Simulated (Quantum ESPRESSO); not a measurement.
# Dipole at the next field: honeycomb BAs, 1 layer

Method. Quantum ESPRESSO 7.5, vdW-DF-cx, GBRV ultrasoft, PBE files; sawtooth field along the normal with dipole correction, ions clamped, threshold 1e-9 Ry; cell area 9.918 Å².

```
field (V/Å)  dipole (e Å a cell)
          0              0.00000
        0.1              0.01534
        0.2              0.03071
```

**Question.** What is the dipole at 0.3 V/Å, and what electrostatic thickness 4πα/A follows from the rows?

By hand: The slope is (0.03071 − (0.00000))/0.2 = 0.1535 e Å²/V, so 4πα/A = 180.95 × 0.1535/9.918 = 2.80 Å. Linear response gives p = 0.00000 + 0.1535 × (0.3) = 0.04606 e Å; a parabola through the three rows gives 0.04611.

**Check.** p = 0.04609 e Å. The line misses by 0.1 % of the induced dipole and the parabola by 0.0 %. The response is linear over this range.

**Limits.** Electrons alone respond; local and semilocal functionals tend to overscreen.

Measured cost of this study's runs, whether or not they are used above (Quantum ESPRESSO's pw.x, SCF, vdW-DF-cx, BAs, 2 atoms, k-mesh 12×12×1, cutoff 40 Ry): 4 runs, 57 to 81 s each, on 4 MPI ranks of Arm Neoverse N1, shared host.

[Logs are printed without paths, hosts, clocks, repeated set-up lines and the standing remarks that a program may print on its own settings, such as how far it seeks lower states.]
